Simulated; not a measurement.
# Relaxing random alloy of the hcp Co-W line, x = 0.0938 (64 atoms), part 2 of 4

How does random alloy of the hcp Co-W line, x = 0.0938 (64 atoms) relax, and what do bonds and levels look like afterwards?

Kohn-Sham DFT, PBE, PAW (set soft_2), plane waves.

The cell: 58 Co and 6 W. The host structure and its lattice constant were typed by rule, without a check against the phase diagram. No spin–orbit coupling is included.

So far. Step 2 (Single point at the start): The r.m.s. force component of 0.53 eV/Å sets the starting point.

### 3. Cell and atoms relaxed

Cell and atoms are freed together, to release stress as well as forces.

input.yaml reads:

```yaml
crystal:
  lattice:
    - [10.06904, 0.0, 0.0]
    - [-5.03452, 8.72004, 0.0]
    - [0.0, 0.0, 8.22356]
  atoms:
    [... the 64 atom lines of step 2 ...]
magnetization:
  spin_polarized: true
kpoints:
  mp_grid: { grid: [2, 2, 2] }
hamiltonian:
  xc: pbe
scf:
  occupations: { method: fermi_dirac, width: 0.1 }
  lower_state_search: "off"
output:
  forces: true
relax:
  f_tol: 0.04
  max_steps: 150
  cell: {}
```

Run with:

```bash
dft run input.yaml --threads 6 --pin off --max-ram 102400MiB --backend cuda --events-out ev --progress --plain --runs-dir out
```

Numbers of over 12 decimals in the logs are rounded to 6 here.

Output:

```text
[...]
GPU FFT provider: cuFFT
GPU libraries: cuBLAS 13.8.2, cuFFT 12.4.0, cuSOLVER 12.3.4
Crystal: 64 atoms, lattice volume = 722.049 Å³
Basis set: ecut = 420 eV, 14187 PW (Γ), exchange–correlation on 144×144×120 points (8 copies of the dense FFT grid, shifted against one another)
Bands: 702, of which v1, the nominal top of the filled ones, is band 535 counted from 1 (534 counted from 0)
Symmetry: 1 space group operations
[...]
k-points: 8
[...]
Starting moments: Σ|m| = 98.6 μB on 58 of 64 sites
[...]
GPU buffer pool allocated for 311040 grid points (all kernels)
[...]
SCF iter   1: F=—  HF=-359656.854906 eV  |F-HF|=—  |Δ(HF+E_count)|=         —  Δρ=1.22e-1 (↑6.27e-2 ↓1.22e-1)  dr2=6.83e2  dr2_m=1.29e1  M=70.649 μB ∫|m|=76.016 μB  β_m=0.30  ethr=3.10e-3  ⟨swp⟩=4.0  Hψ=32654  notcnv=0  defer=914
[...]
SCF iter  42: F=-359622.448680 eV  HF=-359622.448680 eV  |F-HF|=5.83e-8  |Δ(HF+E_count)|=  5.24e-10  Δρ=1.85e-6 (↑1.54e-6 ↓1.85e-6)  dr2=6.40e-8  dr2_m=1.40e-8  M=75.304 μB ∫|m|=87.444 μB  ethr=9.35e-12  ⟨swp⟩=2.0  Hψ=19971  notcnv=0
SCF 1 converged in 42 iterations: F = -359622.448680 eV  dr2 = 6.40e-8
[...]
relax step   1: F+E_penalty+E_count = -359622.44868012 eV  Δ(F+E_penalty+E_count) = +0.000e0 eV  max|allowed force component| = 2.262e0 eV/Å  Δτ_max = 0.0000 Å  P = +1.110 GPa  Ω = 722.049 Å³  (42 SCF iters, dr2 threshold 1.00e-7 eV, accepted)
[...]
relax step   2: F+E_penalty+E_count = -359623.75250264 eV  Δ(F+E_penalty+E_count) = -1.304e0 eV  max|allowed force component| = 6.876e-1 eV/Å  Δτ_max = 0.1116 Å  P = -0.819 GPa  Ω = 723.623 Å³  energy of the carried Pulay correction = -1.568e-3 eV  (21 SCF iters, dr2 threshold 6.40e-6 eV, accepted)
[...]
relax step   3: F+E_penalty+E_count = -359624.14091092 eV  Δ(F+E_penalty+E_count) = -3.884e-1 eV  max|allowed force component| = 1.354e-1 eV/Å  Δτ_max = 0.0835 Å  P = +0.344 GPa  Ω = 717.934 Å³  energy of the carried Pulay correction = +4.115e-3 eV  (21 SCF iters, dr2 threshold 6.40e-6 eV, accepted)
[...]
relax step   4: F+E_penalty+E_count = -359624.14955278 eV  Δ(F+E_penalty+E_count) = -8.642e-3 eV  max|allowed force component| = 3.646e-2 eV/Å  Δτ_max = 0.0159 Å  P = -0.005 GPa  Ω = 719.138 Å³  energy of the carried Pulay correction = +2.908e-3 eV  (20 SCF iters, dr2 threshold 1.16e-6 eV, accepted)
[...]
relax step   5: F+E_penalty+E_count = -359624.14628432 eV  Δ(F+E_penalty+E_count) = +3.268e-3 eV  max|allowed force component| = 3.651e-2 eV/Å  Δτ_max = 0.0000 Å  P = -0.007 GPa  Ω = 719.138 Å³  stress off target by 2.30e-2 GPa  SCF on the basis re-selected at this cell (its energy is not comparable with the rows above)  (15 SCF iters)
basis re-selected at this cell: Δ(F+E_penalty+E_count) = +3.268e-3 eV, ΔP = -0.002 GPa vs the last step (what re-selecting the basis moved, of the pressure what is left beyond the Pulay correction that the steps carried, after the strain that the cell walked since its last selection, [...]
SCF converged after 15 iterations
Magnetization: 73.8862 μB (571.9431 up, 498.0569 down)
Absolute magnetization: 86.5605 μB (∫|ρ↑−ρ↓|, with the PAW one-centre terms)
[...]
Per-site moments (μB) at R_I (Å): [(1.197401, 1.013708), (1.472031, 1.015988), (1.340163, 1.001808), (1.434540, 1.014394), (-0.330847, 1.030320), [...]
Free energy (F): -359624.146284 eV
[...]
Internal energy: -359621.900717 eV  (E = F + TS)
E sigma→0 (E₀):  -359623.023501 eV
Entropy (-TS):   -2.245567 eV (-35.087 meV/atom)
Fermi energy:    19.330311 eV
[...]
--- Forces (eV/Å), atoms counted from 1 ---
  atom   1  Co     0.00551077    -0.00324615     0.00015459
  atom   2  Co    -0.00519618    -0.00302243     0.00477894
  atom   3  Co    -0.00033829     0.00125229    -0.00481501
  atom   4  Co     0.00101625     0.00143497    -0.00259755
  atom   5  W     -0.00045586     0.00793814     0.00306618
  atom   6  Co     0.00542802    -0.00616624     0.00685625
  atom   7  Co    -0.00539469    -0.00282916    -0.00060503
  atom   8  Co     0.00359568    -0.00527806     0.00064210
  atom   9  Co    -0.01830365     0.03651338    -0.00012989
  atom  10  W      0.00982107    -0.00644273    -0.00387139
  atom  11  Co    -0.00421193    -0.00259194     0.00223229
  atom  12  Co     0.01416374    -0.00082963    -0.01223125
  atom  13  W      0.01868405    -0.00692936    -0.00799250
  atom  14  Co     0.00103273    -0.00095167     0.00234490
[...]
atom  63  Co     0.00343699     0.00131869    -0.00007121
  atom  64  Co    -0.00205352    -0.00425054     0.00703276
  max |Σ_I F_I| component: 1.47e-6 eV/Å
--- Stress (GPa, compression-positive) ---
       -0.009474      -0.002770       0.014644
       -0.002770      -0.004200       0.000947
        0.014644       0.000947      -0.006187
  P = ⅓ Tr σ = -0.0066 GPa (-0.066 kbar)
--- Band table (eV; the first three rows and the last of 16) ---
[...]
--- Relaxed structure (4 steps of the walk, 4 accepted, 1 SCFs on fresh bases) ---
  F+E_penalty+E_count = -359624.14628432 eV   max|allowed force component| = 3.651e-2 eV/Å   (the final SCF, on the basis selected at the relaxed cell)
  cell:  # Å, volume = 719.1377 Å³
    - [10.102016, 0.000196265, 0.011312]
    - [-5.050838, 8.758581, -0.015819]
    - [0.00923848, -0.00958437, 8.127680]
  atoms:
    - { symbol: Co, position: [0.00301026, 1.006191, 1.000038] }
    - { symbol: Co, position: [0.085002, 0.165465, 0.255209] }
    - { symbol: Co, position: [0.00226073, 0.998414, 0.498557] }
    - { symbol: Co, position: [0.084602, 0.166897, 0.744336] }
[...]
- { symbol: Co, position: [0.837298, 0.914318, 0.755393] }
```

Wall time 50 s (1 × NVIDIA H100 80GB HBM3 with 6 threads of AMD EPYC 7R13 (Zen 3), shared host); peak memory 1.7 GiB; 2.7 min of CPU time.

That memory is the host's; the program planned up to 21.9 GiB on the GPU.

The program notes that the band table was not solved further than the SCF left it.

Step by step:

```
step  energy less that of the first step (eV)  largest force component (eV/Å)  pressure (GPa)  volume (Å³)
   1                                   0.0000                          2.2624            1.11       722.05
   2                                  -1.3038                          0.6876           -0.82       723.62
   3                                  -1.6922                          0.1354            0.34       717.93
   4                                  -1.7009                          0.0365            0.00       719.14
  5*                                  -1.6976                          0.0365           -0.01       719.14
```

Relaxation steps marked * repeat the geometry before them on a plane-wave basis chosen anew for their cell, so energy and pressure can jump there.

```
     cell as run  before   after  change
           a (Å)  10.069  10.102  +0.3 %
           b (Å)  10.069  10.111  +0.4 %
           c (Å)   8.224   8.128  -1.2 %
           α (°)   90.00   90.18  +0.2 %
           β (°)   90.00   89.87  -0.1 %
           γ (°)  120.00  119.97  -0.0 %
volume (Å³/atom)   11.28   11.24  -0.4 %
```

The atoms that moved most (Å, as changes of fractional coordinates times the final cell):

```
atom      dx      dy      dz  length
 W13   0.030   0.113  -0.143   0.185
Co16   0.017   0.074  -0.099   0.125
 W51   0.099   0.045  -0.021   0.111
 Co2   0.045  -0.028   0.088   0.103
Co26   0.096   0.015   0.001   0.097
 W35  -0.090  -0.004   0.028   0.095
Co54   0.051  -0.048   0.046   0.084
Co64   0.053  -0.044   0.037   0.078
```

The relaxation changed the energy by -26.5 meV/atom, and atoms moved by 0.062 Å r.m.s., 0.18 Å at most.

### 4. Structure statistics after relaxation

Bonds before and after, by the cutoffs listed below:

```
 pair  bonds before  bonds after  mean before (Å)  mean after (Å)  spread before (Å)  spread after (Å)
Co-Co           315          315            2.518           2.507              0.025             0.038
 Co-W            66           66            2.517           2.541              0.032             0.044
  W-W             3            3            2.510           2.705              0.009             0.003
```

Density 10.4 g/cm³, 11.24 Å³ an atom.

g(r), total and by pair (bins of 0.1 Å):

```
r (Å)  total  Co-Co   Co-W    W-W
 2.35   0.00   0.00   0.00   0.00
 2.45   7.33   8.37   2.70   0.00
 2.55   9.10   8.55  12.20   0.00
 2.65   0.45   0.15   1.90   0.00
 2.75   0.11   0.00   0.00  12.80
 2.85   0.00   0.00   0.00   0.00
 2.95   0.00   0.00   0.00   0.00
 3.05   0.00   0.00   0.00   0.00
 3.15   0.00   0.00   0.00   0.00
 3.25   0.00   0.00   0.00   0.00
 3.35   0.05   0.00   0.29   0.00
 3.45   0.51   0.37   1.23   0.00
 3.55   2.80   2.95   2.22   0.00
 3.65   0.87   0.91   0.62   2.42
 3.75   0.02   0.00   0.12   0.00
 3.85   0.00   0.00   0.00   0.00
 3.95   0.16   0.15   0.21   0.00
 4.05   0.68   0.68   0.70   0.00
 4.15   0.23   0.24   0.19   0.00
 4.25   0.49   0.28   1.54   0.00
 4.35   6.12   6.37   4.95   5.10
 4.45   1.73   1.75   1.74   0.00
 4.55   0.11   0.00   0.64   0.00
 4.65   0.08   0.03   0.30   0.00
 4.75   3.10   3.19   2.69   2.79
 4.85   1.45   1.44   1.55   0.00
 4.95   0.34   0.28   0.61   1.28
 5.05   1.50   1.52   1.48   0.00
 5.15   0.32   0.31   0.31   1.21
 5.25   0.00   0.00   0.00   0.00
 5.35   0.00   0.00   0.00   0.00
 5.45   0.00   0.00   0.00   0.00
 5.55   0.68   0.58   1.22   0.00
 5.65   2.44   2.58   1.90   0.00
 5.75   0.26   0.18   0.60   0.95
 5.85   0.08   0.06   0.14   0.94
 5.95   2.28   2.35   1.90   3.61
 6.05   0.65   0.66   0.54   1.75
 6.15   1.07   1.07   1.00   2.54
 6.25   1.39   1.37   1.56   0.82
 6.35   0.37   0.39   0.28   0.00
 6.45   1.57   1.58   1.50   2.27
 6.55   1.00   0.91   1.45   0.75
 6.65   3.26   3.38   2.79   1.44
```

Bonds by pair of elements; cutoffs follow the first minimum of g(r), held within bounds set by covalent radii, and pairs that aren't listed don't count as bonded:

```
pair A-B  cutoff (Å)  bonds  mean length (Å)  spread (Å)  shortest (Å)  B about A  A about B
   Co-Co        3.02    315             2.51       0.038          2.43       10.9       10.9
    Co-W        3.02     66             2.54       0.044          2.44       1.14         11
     W-W        3.05      3             2.71       0.003          2.70          1          1
```

How many atoms have how many bonded neighbours:

```
element  mean  12
     Co    12  58
      W    12   6
```

With the cutoffs above, all Co atoms have 12 and all W atoms have 12 bonded neighbours.

[end of part 2 of 4]

[Logs are printed without paths, hosts, clocks, repeated set-up lines and the standing remarks that a program may print on its own settings, such as how far it seeks lower states.]

[Hosts, paths, dates, database ids (printed as entryN), source tags and the programs' standing remarks are cut or masked in the printed files.]
